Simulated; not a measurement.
# Simulated STM of Al(533), part 2 of 2

Wanted: filled- and empty-state images of Al(533).

Plane-wave DFT, LDA, built-in PAW (the session's first sound run).

So far, work function, upper face (eV): step 2 (relaxing the slab, LDA) 4.29; step 3 (band densities for the images, LDA) 4.30; step 4 (another functional: hamiltonian.xc = "r2scan") 4.21.

### 5. Another functional: hamiltonian.xc = "rpbe"

This step: plane-wave DFT, RPBE, built-in PAW; Tersoff-Hamann images, but for the change named below.

The geometry is kept and the functional is RPBE; other changes against the main runs: but for the change named below files.

Input file input.yaml:

```yaml
crystal:
  lattice:
    - [2.86378246, 0.0, 0.0]
    - [-1.43189123, 9.38953873, 0.0]
    - [0.0, 0.0, 23.1761920985]
  atoms:
    - { symbol: Al, position: [0.11627907, 0.23255814, 0.366755676] }
    - { symbol: Al, position: [0.488372095, 0.97674419, 0.3934045408] }
    - { symbol: Al, position: [0.860465115, 0.72093023, 0.4200534056] }
    - { symbol: Al, position: [0.2337076117, 0.4647813112, 0.4424596386] }
    - { symbol: Al, position: [0.6042388657, 0.206977361, 0.4716893055] }
    - { symbol: Al, position: [0.9734047742, 0.9493009231, 0.4972988777] }
    - { symbol: Al, position: [0.3417160921, 0.6901436728, 0.5230043384] }
    - { symbol: Al, position: [0.7122996146, 0.4324077515, 0.5529907392] }
    - { symbol: Al, position: [0.0858545325, 0.1759870002, 0.5759902959] }
    - { symbol: Al, position: [0.456567257, 0.9187375988, 0.6008962362] }
    - { symbol: Al, position: [0.8310872838, 0.6690355641, 0.626989818] }
kpoints:
  mp_grid: { grid: [22, 8, 1] }
hamiltonian:
  xc: rpbe
scf:
  occupations: { method: fermi_dirac, width: 0.05 }
  convergence: { dr2_threshold: 1.0e-09 }
  n_extra_bands: 23
efield:
  axis: 3
  dipole_correction: true
  ramp_position: 0.97
  ramp_width: 0.06
output:
  band_densities: [{ e_range: [-0.5, 0] }, { e_range: [0, 0.5] }]
  write_potential: true
  write_density: true
  volumetric_format: npy
```

On the command line:

```console
$ dft run input.yaml --threads 2 --pin off --max-ram 3072MiB --backend cpu --events-out ev --progress --plain --runs-dir out
```

Run time: 4.1 min. Hardware: 2 threads of Arm Neoverse N1, shared host; peak memory 2.5 GiB.

This step gave:

- energy at zero smearing: -5942.1130 eV
- work function, upper face: 4.078 eV
- dipole along the normal: -3.40e-4 e·Å
- decay constant at -0.5 V: 1.166 Å⁻¹
- decay constant at +0.5 V: 1.160 Å⁻¹

Tip height over the top atom over a1 and a2. Constant current at the density 7.803e-05 e/Å^3, sample bias -0.5 V.

Ten even steps from '_' (1.88 Å) to '@' (3.52 Å):
```
--------==========================------
========================================
========================================
++++++++++++++++++++++++++++++++++++++++
########################################
%%%%%%%%%%%%%%%%%%%%%%%%%%%%%%%%%%%%%%%%
@@@@@@@@@@@@@@@@@@@@@@@@@@@@@@@@@@@@@@@@
@@@@@@@@@@@@@@@@@@@@@@@@@@@@@@@@@@@@@@@@
@@@@@@@@@@@@@@@@@@@@@@@@@@@@@@@@@@@@@@@@
@@@@@@@@@@@@@@@@@@@@@@@@@@@@@@@@@@@@@@@@
%%%%%%%%%%%%%%%%%%%%%%%%%%%%%%%%%%%%%%%%
**************************##########****
==========================++++++++======
::::::......::::::::::::::::::::::::::::
________________________________________
________________________________________
________________________________________
........................................
........................................
::::::::::::::::::::::::::::::::::::::::
----------------------------------------
----------======================--------
```
Columns: a1 from 0 to 0.95; rows upwards: a2 from 0 to 0.984.

Tip height over the top atom over a1 and a2. Constant current at the density 7.413e-05 e/Å^3, sample bias +0.5 V.

Ten even steps from '0' (1.93 Å) to '9' (3.51 Å):
```
44444444444444444444
44444455555554444444
55555555555555555555
66666666666666666666
77777777777777777777
88888888888888888888
99999999999999999999
99999999999999999999
99999999999999999999
99988888899999999999
88877777888888888888
66666666666667777666
44444444444455555444
22222222222222222222
00000000000000000000
00000000000000000000
01110000000000000000
11111111000000001111
11111111111111111111
22222222222222222222
33333333333333333333
33344444444444444433
```
Columns: a1 from 0 to 0.95; rows upwards: a2 from 0 to 0.984.

The work function comes to 4.08 eV, -0.22 eV from the first level.

### 6. Varying the input

This step: plane-wave DFT, LDA, built-in PAW; Tersoff-Hamann images.

A run with a changed input: it repeats the earlier run that gave the images with kpoints.mp_grid.grid from [22, 8, 1] to [5, 2, 1]; its output block differs too.

input.yaml: that of step 5 with these lines changed.

```diff
@@ -18,5 +18,5 @@
 kpoints:
-  mp_grid: { grid: [22, 8, 1] }
+  mp_grid: { grid: [5, 2, 1] }
 hamiltonian:
-  xc: rpbe
+  xc: lda
 scf:
```

Elapsed: 16 s, on 2 threads; peak memory 0.64 GiB.

| quantity | this run | earlier run | difference |
| --- | --- | --- | --- |
| work function, upper face (eV) | 4.237 | 4.295 | -0.059 |
| dipole along the normal (e·Å) | -0.001057 | -5.61e-4 | -5.0e-4 |
| decay constant at -0.5 V (Å⁻¹) | 1.243 | 1.203 | 0.040 |
| corrugation at -0.5 V, setpoint from 3 Å (Å) | 1.655 | 1.611 | 0.044 |
| decay constant at +0.5 V (Å⁻¹) | 1.217 | 1.193 | 0.024 |
| corrugation at +0.5 V, setpoint from 3 Å (Å) | 1.700 | 1.537 | 0.16 |

What moves beyond 0.01 in its unit (for the dipole 0.5 % and 5e-5 e·Å, for corrugations under 0.1 Å a tenth of their size): corrugation at +0.5 V, setpoint from 3 Å (+0.163 Å), dipole along the normal (-0.000496 e·Å), work function, upper face (-0.0586 eV), corrugation at -0.5 V, setpoint from 3 Å (+0.044 Å) and decay constant at -0.5 V (+0.0398 Å⁻¹), among others.

The change shows in the results, which are not taken further.

### 7. A changed input

Another changed input: it repeats the earlier run that gave the images with basis.ecutwfc to 40.4 Ry and accuracy to low; its output block differs too.

input.yaml: that of step 6 with these lines changed.

```diff
@@ -18,3 +18,3 @@
 kpoints:
-  mp_grid: { grid: [5, 2, 1] }
+  mp_grid: { grid: [22, 8, 1] }
 hamiltonian:
@@ -35 +35,4 @@
   volumetric_format: npy
+basis:
+  ecutwfc: "40.4 Ry"
+accuracy: low
```

Run time: 6.2 min. Hardware: 2 threads; peak memory 2.7 GiB; 12 min of CPU time.

| quantity | this run | earlier run | difference |
| --- | --- | --- | --- |
| work function, upper face (eV) | 4.296 | 4.295 | 6.0e-5 |
| dipole along the normal (e·Å) | -5.59e-4 | -5.61e-4 | 1.9e-6 |
| decay constant at -0.5 V (Å⁻¹) | 1.203 | 1.203 | -4.3e-4 |
| corrugation at -0.5 V, setpoint from 3 Å (Å) | 1.611 | 1.611 | 1.1e-4 |
| decay constant at +0.5 V (Å⁻¹) | 1.193 | 1.193 | -4.3e-4 |
| corrugation at +0.5 V, setpoint from 3 Å (Å) | 1.538 | 1.537 | 0.0010 |

Nothing in the table moves by 0.01 in its unit (for the dipole 0.5 % and 5e-5 e·Å). The run took 9 SCF cycles against 7.

The change did no harm here.

### 8. Summary of results

```yaml
work_function: 4.30 eV
filled_states_sample_bias_minus_0p1_v_setpoint_the_mean_density_at_3_a: corrugation 1.4 Å, highest over Al
filled_states_sample_bias_minus_0p1_v_setpoint_the_mean_density_at_4p5_a: corrugation 1.2 Å, highest over Al
filled_states_sample_bias_minus_0p5_v_setpoint_the_mean_density_at_3_a: corrugation 1.6 Å, highest over Al
filled_states_sample_bias_minus_0p5_v_setpoint_the_mean_density_at_4p5_a: corrugation 1.3 Å, highest over Al
filled_states_sample_bias_minus_1_v_setpoint_the_mean_density_at_3_a: corrugation 1.6 Å, highest over Al
filled_states_sample_bias_minus_1_v_setpoint_the_mean_density_at_4p5_a: corrugation 1.4 Å, highest over Al
empty_states_sample_bias_plus_0p1_v_setpoint_the_mean_density_at_3_a: corrugation 1.7 Å, highest over Al
empty_states_sample_bias_plus_0p1_v_setpoint_the_mean_density_at_4p5_a: corrugation 1.4 Å, highest over Al
empty_states_sample_bias_plus_0p5_v_setpoint_the_mean_density_at_3_a: corrugation 1.5 Å, highest over Al
empty_states_sample_bias_plus_0p5_v_setpoint_the_mean_density_at_4p5_a: corrugation 1.3 Å, highest over Al
empty_states_sample_bias_plus_1_v_setpoint_the_mean_density_at_3_a: corrugation 1.2 Å, highest over Al
empty_states_sample_bias_plus_1_v_setpoint_the_mean_density_at_4p5_a: corrugation 0.85 Å, highest over Al
```

What this shows: The bright spots lie over Al in the filled states and over Al in the empty states, with corrugations from 0.85 to 1.7 Å. Between 3 and 5 Å the density falls as exp(−2κz) with κ from 1.04 to 1.24 Å⁻¹, so the current drops by a factor of 8.0 to 12 per ångström. On this stepped face the corrugation is mostly the profile of the step. Windows of 0.1 eV or less hold few states of the mesh, so their images are sensitive to sampling. The Tersoff-Hamann model takes an s-wave tip and leaves out forces between tip and sample. The in-plane cell was held at the value typed in, not relaxed.

[Logs are printed without paths, hosts, clocks, repeated set-up lines and the standing remarks that a program may print on its own settings, such as how far it seeks lower states.]

[Hosts, paths, dates, database ids (printed as entryN), source tags and the programs' standing remarks are cut or masked in the printed files.]
